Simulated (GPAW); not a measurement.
## SnCl2 (2H monolayer): G0W0 on several meshes in GPAW

How does the mesh move the gap of SnCl2 (2H monolayer)?

Program: GPAW 26.7.0. Level of theory: LDA and many-body steps on it, plane waves. Results are calculated unless marked as measured.

This is a report of a sequence of runs, with most program output left out.

**1. The starting structure**

The cell holds 3 atoms: 1 Sn and 2 Cl. Its edges and angles: a = 3.913 Å, b = 3.913 Å, c = 14.100 Å, α = 90.0°, β = 90.0°, γ = 120.0°. Vacuum lies along c.

Coordinates:

```xyz
3
Lattice="3.9127 0.0000 0.0000 -1.9563 3.3885 0.0000 0.0000 0.0000 14.1000" Properties=species:S:1:pos:R:3
Sn    0.0000    2.2590    7.0500
Cl    1.9563    1.1295    8.7395
Cl    1.9563    1.1295    5.3605
```

The structure was relaxed with LDA. The runs that relaxed it are not among those shown.

**2. Empty states on the mesh, 9×9×1 mesh, 313 bands**

This step: GPAW 26.7.0; DFT, LDA, plane waves, PAW.

The sums over transitions need many empty states on a uniform mesh; this step solves for them.

Input file run.py:

```python
import json
import numpy as np
from gpaw.mpi import world
from gpaw import GPAW

calc = GPAW('gs.gpw').fixed_density(kpts={'size': (9, 9, 1), 'gamma': True},
    parallel={'domain': 1, 'band': 1},
    txt='nscf.txt')
calc.diagonalize_full_hamiltonian(nbands=313)
calc.write('full.gpw', mode='all')
res = {}
kpts = calc.get_ibz_k_points()
res['kpts'] = kpts
res['eigenvalues'] = [calc.get_eigenvalues(kpt=k) for k in range(len(kpts))]
res['n_electrons'] = calc.get_number_of_electrons()

if world.rank == 0:
    with open('result.json', 'w') as f:
        json.dump(res, f, default=lambda x: x.tolist())
```

Command:

```bash
mpirun -n 4 gpaw python run.py
```

Wall time 3 min (4 MPI ranks of Arm Neoverse V1, shared host); peak memory 5.9 GiB; 12 min of CPU time.

Numbers from this step:

```yaml
gap: 2.512 eV
k_of_the_valence_top: 0.4444, -0.2222, 0
k_of_the_conduction_bottom: 0.4444, 0, 0
least_direct_gap: 2.567 eV
k_points_computed: 12
lowest_point_of_the_top_converged_band_above_the_valence_top: 79.3354 eV
```

On this mesh the gap is 2.512 eV.

**3. 9×9×1**

Now the one-shot GW correction: screening in the RPA, then the self-energy of the levels asked for.

This step: G0W0 on LDA, plane waves, PAW.

Input file run.py:

```python
import json
import numpy as np
from gpaw.mpi import world
from gpaw.response.g0w0 import G0W0

gw = G0W0('full.gpw',
    filename='gw',
    kpts=[0, 6, 7, 9],
    bands=(12, 16),
    ecut=48,
    nbands=141,
    truncation='2D',
    integrate_gamma='sphere',
    q0_correction=True,
    frequencies={'type': 'nonlinear', 'domega0': 0.15, 'omega2': 15.0},
    eta=0.1,
    nblocksmax=True)
gw.calculate()
res = {mode: {k: v for k, v in r.items() if k != 'sigma_eskwn'}
       for mode, r in gw.all_results.items()}

if world.rank == 0:
    with open('result.json', 'w') as f:
        json.dump(res, f, default=lambda x: x.tolist())
```

Command:

```bash
mpirun -n 4 gpaw python run.py
```

Run time: 3 min. Hardware: 4 MPI ranks; peak memory 2.1 GiB.

This step gave:

```yaml
g0w0_gap_on_the_mesh: 4.199 eV
least_direct_g0w0_gap_on_the_computed_points: 4.324 eV
z_at_the_valence_top: 0.7620
z_at_the_conduction_bottom: 0.7951
starting_gap_on_the_mesh: 2.512 eV
k_of_the_valence_top: 0.3333, 0.3333, 0
k_of_the_conduction_bottom: 0.4444, 0, 0
```

The gap on the mesh goes from 2.51 eV to 4.20 eV, a correction of +1.69 eV.

**4. Empty states on the mesh, 6×6×1 mesh, 151 bands**

This step: DFT, LDA, plane waves, PAW.

Input file run.py:

```python
import json
import numpy as np
from gpaw.mpi import world
from gpaw import GPAW

calc = GPAW('gs.gpw').fixed_density(kpts={'size': (6, 6, 1), 'gamma': True},
    nbands=176,
    convergence={'bands': 151},
    txt='nscf.txt')
calc.write('full.gpw', mode='all')
res = {}
kpts = calc.get_ibz_k_points()
res['kpts'] = kpts
res['eigenvalues'] = [calc.get_eigenvalues(kpt=k) for k in range(len(kpts))]
res['n_electrons'] = calc.get_number_of_electrons()

if world.rank == 0:
    with open('result.json', 'w') as f:
        json.dump(res, f, default=lambda x: x.tolist())
```

Command:

```bash
mpirun -n 4 gpaw python run.py
```

The job ended after 41 s (4 MPI ranks; peak memory 0.97 GiB).

Numbers from this step:

```yaml
gap: 2.461 eV
k_of_the_valence_top: 0.3333, -0.1667, 0
k_of_the_conduction_bottom: 0.5, 0.5, 0
least_direct_gap: 2.567 eV
k_points_computed: 7
lowest_point_of_the_top_converged_band_above_the_valence_top: 47.39 eV
```

On this mesh the gap is 2.461 eV.

**5. 6×6×1**

This step: G0W0 on LDA, plane waves, PAW.

Input file run.py:

```python
import json
import numpy as np
from gpaw.mpi import world
from gpaw.response.g0w0 import G0W0

gw = G0W0('full.gpw',
    filename='gw',
    kpts=[0, 2, 4, 6],
    bands=(12, 16),
    ecut=48,
    nbands=141,
    truncation='2D',
    integrate_gamma='sphere',
    q0_correction=True,
    frequencies={'type': 'nonlinear', 'domega0': 0.15, 'omega2': 15.0},
    eta=0.1,
    nblocksmax=True)
gw.calculate()
res = {mode: {k: v for k, v in r.items() if k != 'sigma_eskwn'}
       for mode, r in gw.all_results.items()}

if world.rank == 0:
    with open('result.json', 'w') as f:
        json.dump(res, f, default=lambda x: x.tolist())
```

Command:

```bash
mpirun -n 4 gpaw python run.py
```

Elapsed: 59 s, on 4 MPI ranks; peak memory 1.6 GiB.

Numbers from this step:

| Property | Result |
| --- | --- |
| G0W0 gap on the mesh | 4.167 eV |
| least direct G0W0 gap on the computed points | 4.348 eV |
| Z at the valence top | 0.7652 |
| Z at the conduction bottom | 0.7925 |
| starting gap on the mesh | 2.461 eV |
| k of the valence top | 0.3333, -0.1667, 0 |
| k of the conduction bottom | 0.5, 0.5, 0 |

Against G0W0 in GPAW (9×9×1 mesh, 141 bands, screening to 48 eV, full frequency, Hilbert transform), the gap moves by −0.032 eV.

**6. Side by side**

Times are wall times on 4 MPI ranks of Arm Neoverse V1, shared host, good to a factor of about two.

| run | mesh | bands | screening cutoff (eV) | DFT gap (eV) | gap on the mesh (eV) | direct (eV) | time |
| --- | --- | --- | --- | --- | --- | --- | --- |
| 9×9×1 | 9×9×1 | 141 | 48 | 2.512 | 4.199 | 4.324 | 3 min |
| 6×6×1 | 6×6×1 | 141 | 48 | 2.461 | 4.167 | 4.348 | 59 s |

**7. Outcome**

| Property | Result |
| --- | --- |
| 9×9×1 | 4.199 eV |
| 6×6×1 | 4.167 eV |
| known limits | not at the basis limit; no spin-orbit coupling |

6×6×1: −0.032 eV against 9×9×1, −0.051 eV of it in the start. Bands and cutoff are finite, so the gap is not at the basis limit. The miss can reach some tenths of an eV and take either sign; the mesh is an error of its own. These stock PAW sets were not made for GW. The many-body steps are scalar-relativistic: spin-orbit coupling is not in them.

[Paths, hosts, dates, memory and timing lines, banners, echoed tables and standing remarks are left out of the program output.]

[Logs are printed without paths, hosts, clocks, repeated set-up lines and the standing remarks that a program may print on its own settings, such as how far it seeks lower states.]

[Runs of the session that timed out or met a known fault of the program may be left out.]

[Hosts, paths, dates, database ids (printed as entryN), source tags and the programs' standing remarks are cut or masked in the printed files.]
